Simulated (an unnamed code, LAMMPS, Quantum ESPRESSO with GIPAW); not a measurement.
# 29Si and 17O NMR of a model of amorphous germanium-doped silica, part 4 of 4

LAMMPS, the unnamed code and Quantum ESPRESSO with GIPAW; PBE.

So far. Step 3 (Electric field gradients): Electrostatic potential energy in the ab plane at fractional z = 0.597, with atoms of Ge and Si and O within 0.2 Å of it. With pseudopotentials it is smooth inside the atoms' cores, unlike the true potential.

**7. A run with a fault**

Level of this step: DFT, PBE, plane-wave PAW (pslibrary 1.0.0 recipes), scalar-relativistic, GIPAW shieldings (Quantum ESPRESSO with GIPAW).

File nmr.in:

```
&inputgipaw
  job = 'nmr'
  prefix = 'x'
  tmp_dir = './tmp/'
  restart_mode = 'from_scratch'
  verbosity = 'low'
  q_gipaw = 0.01
  spline_ps = .true.
  conv_threshold = 0.01
  use_nmr_macroscopic_shape = .false.
  pawproj(1) = .true.
  pawproj(2) = .true.
  pawproj(3) = .true.
/
```

Run with:

```console
$ mpirun -np 4 gipaw.x -in nmr.in > nmr.out
```

The program printed:

```text
[banner, memory and clock lines left out]
[a note of our patched build left out]

     Parallelizing q-star over 1 images

     IMPORTANT: XC functional enforced from input :
     Exchange-correlation= PBE
                           (   1   4   3   4   0   0   0)
     Any further DFT definition will be discarded
     Please, verify this is what you really want

     Check: negative core charge=   -0.000003
[...]
alpha_pv=     47.1159 eV

     spline_ps is .false., expect some extrapolation errors

     q-space interpolation up to    60.00 Rydberg

     GIPAW job: nmr
     NMR macroscopic correction: no
[...]
Computing the magnetic susceptibility     isolve=0    ethr=  0.1000E-01
     Starting from scratch
     k-point #    1 of     1      pool #  1

     End of magnetic susceptibility calculation

     f-sum rule (1st term):
          -263.5249          0.0252          0.1348
             0.0148       -263.4367         -0.0487
             0.1675          0.1739       -263.4516

     f-sum rule (2nd term):
            -5.8214         -0.0001         -0.0008
             0.0016         -5.8080         -0.0010
             0.0008          0.0020         -5.8160

     f-sum rule (should be  -271.1215):
          -269.3463          0.0252          0.1340
             0.0165       -269.2447         -0.0497
             0.1683          0.1758       -269.2676

[... susceptibilities left out ...]
     Contributions to the NMR chemical shifts: -------------------------------

     Macroscopic shape contribution in ppm:                    0.00
             0.0000          0.0000          0.0000
             0.0000          0.0000          0.0000
             0.0000          0.0000          0.0000

     Core contribution in ppm:

     Atom  1  Ge  pos: (  0.224629  0.491360  0.634808)  core sigma:        2451.73
     Atom  2  Ge  pos: (  0.642980  0.067917  0.997949)  core sigma:        2451.73
     Atom  3  Ge  pos: (  0.602155  0.255717  0.532239)  core sigma:        2451.73
     Atom  4  Ge  pos: (  0.831495  0.295385  0.299287)  core sigma:        2451.73
     Atom  5  Si  pos: (  0.963500  0.699950  0.642116)  core sigma:         837.79
     Atom  6  Si  pos: (  0.293595  0.314398  0.376448)  core sigma:         837.79
[...]
Atom 18  O   pos: (  0.715850  0.439610  0.880525)  core sigma:         271.07
     Atom 19  O   pos: (  0.935658  0.848949  0.723473)  core sigma:         271.07
[...]
Bare contribution in ppm:

     Atom  1  Ge  pos: (  0.224629  0.491360  0.634808)  bare sigma:          42.63
[...]
Atom  2  Ge  pos: (  0.642980  0.067917  0.997949)  bare sigma:          37.09
[...]
Atom  3  Ge  pos: (  0.602155  0.255717  0.532239)  bare sigma:          34.97
[...]
Atom 34  O   pos: (  0.401165  0.824396  0.694969)  Total sigma:         189.25
[...]
O      34    anisotropy:    196.13    eta:    0.1585
[...]
Atom 35  O   pos: (  0.241742  0.626060  0.067119)  Total sigma:         191.49
[...]
O      35    anisotropy:    244.96    eta:    0.0406
[...]
Atom 36  O   pos: (  0.722576  0.629603  0.299615)  Total sigma:         189.79
[...]
O      36    anisotropy:    210.80    eta:    0.2285
[...]
Atom 37  O   pos: (  0.723346  0.360953  0.164379)  Total sigma:         227.57
[...]
O      37    anisotropy:    241.58    eta:    0.1783
[...]
Atom 38  O   pos: (  0.130082  0.648076  0.625122)  Total sigma:         235.25
[...]
O      38    anisotropy:    189.25    eta:    0.1128
[...]
Atom 39  O   pos: (  0.920608  0.711419  0.476396)  Total sigma:         205.38
[...]
O      39    anisotropy:    239.84    eta:    0.1605
[...]
Atom 40  O   pos: (  0.550100  0.762851  0.473160)  Total sigma:         199.50
[...]
O      40    anisotropy:    251.42    eta:    0.1020
[...]
Atom 41  O   pos: (  0.912831  0.443372  0.376126)  Total sigma:         224.87
[...]
O      41    anisotropy:    148.47    eta:    0.4696
[...]
Atom 42  O   pos: (  0.191921  0.405101  0.794911)  Total sigma:         245.41
[...]
O      42    anisotropy:    192.42    eta:    0.3713
[...]
Atom 43  O   pos: (  0.824004  0.961299  0.959764)  Total sigma:         252.61
[...]
O      43    anisotropy:    247.81    eta:    0.1881
[...]
Atom 44  O   pos: (  0.574207  0.135452  0.668521)  Total sigma:         229.44
[...]
O      44    anisotropy:    203.14    eta:    0.2073
[...]
Atom 45  O   pos: (  0.070500  0.811769  0.936295)  Total sigma:         192.60
[...]
O      45    anisotropy:    251.68    eta:    0.1800
[...]
Atom 46  O   pos: (  0.295518  0.445009  0.267648)  Total sigma:         189.52
[...]
O      46    anisotropy:    269.45    eta:    0.1316
[...]
Atom 47  O   pos: (  0.318753  0.157301  0.780232)  Total sigma:         211.19
[...]
O      47    anisotropy:    284.94    eta:    0.2398
[...]
Atom 48  O   pos: (  0.879120  0.567935  0.710214)  Total sigma:         197.27
[...]
O      48    anisotropy:    246.80    eta:    0.1350
[...]
Atom 49  O   pos: (  0.152267  0.863188  0.193281)  Total sigma:         201.67
[...]
O      49    anisotropy:    237.61    eta:    0.1664
[...]
Atom 50  O   pos: (  0.476488  0.463347  0.055957)  Total sigma:         199.15
[...]
O      50    anisotropy:    258.53    eta:    0.1204
[...]
Atom 51  O   pos: (  0.633591  0.879676  0.224394)  Total sigma:         240.98
[...]
O      51    anisotropy:    194.99    eta:    0.3640
[...]
```

The run ends without an error, but the fault (a loose response threshold) moves σ_iso of Ge1 by +2659.0 ppm. Its numbers are not to be used.

**8. What came out**

| Item | Value |
| --- | --- |
| non-bridging anions per network cation | 0.00 |
| 29Si in Q4 | 13 atoms, mean δ_iso -105.7 ppm |
| 17O, bridging Ge-O-Ge | 1 atom, mean δ_iso 71.7 ppm, mean P_Q 8.78 MHz |
| 17O, bridging Ge-O-Si | 14 atoms, mean δ_iso 52.7 ppm, mean P_Q 7.91 MHz |
| 17O, bridging Si-O-Si | 19 atoms, mean δ_iso 42.0 ppm, mean P_Q 6.32 MHz |
| 73Ge, Ge with 4 neighbours | 4 atoms, mean σ_iso 1392 ppm, mean P_Q 17.62 MHz |

What this shows: The 51 atoms fall into 5 classes of surroundings; 29Si covers δ_iso -110.6 to -99.3 ppm over Q4. Over the 13 sites of class Q4, δ_iso falls with the mean bridging angle, by 0.89 ppm for each degree (correlation -0.97). The cell shrank by 0.3 % in volume. The shares of structural units belong to this one small cell, cooled at 20 K/ps, and are not those of a real glass. In tests on four oxide crystals this set-up gave field gradients 4 to 9 % above those of a second PAW code at oxygen, and 6 % below at Al in corundum. The response used a single k-point, (¼, ¼, ¼). In tests on three oxide cells of about 25 atoms that left errors of 1 to 3.5 ppm on Si and Al, under 1 ppm on B, Li and H and 5 to 12 ppm on O (r.m.s., against a shifted 2×2×2 mesh); other nuclei were not tested. Spans missed by up to 10 ppm on Si and Al and by tens of ppm on O, so none are given for anions.

[Banner, clock, file and message-heading lines were taken out of the pw.x and gipaw.x logs.]

[Logs are printed without paths, hosts, clocks, repeated set-up lines and the standing remarks that a program may print on its own settings, such as how far it seeks lower states.]

[Hosts, paths, dates, database ids (printed as entryN), source tags and the programs' standing remarks are cut or masked in the printed files.]

[Where a shifted k mesh is named, it is that of the shielding runs; field gradients and relaxations by the unnamed code can have run on the unshifted mesh.]

[This study's Quantum ESPRESSO runs used a patched development version (8.0dev).]
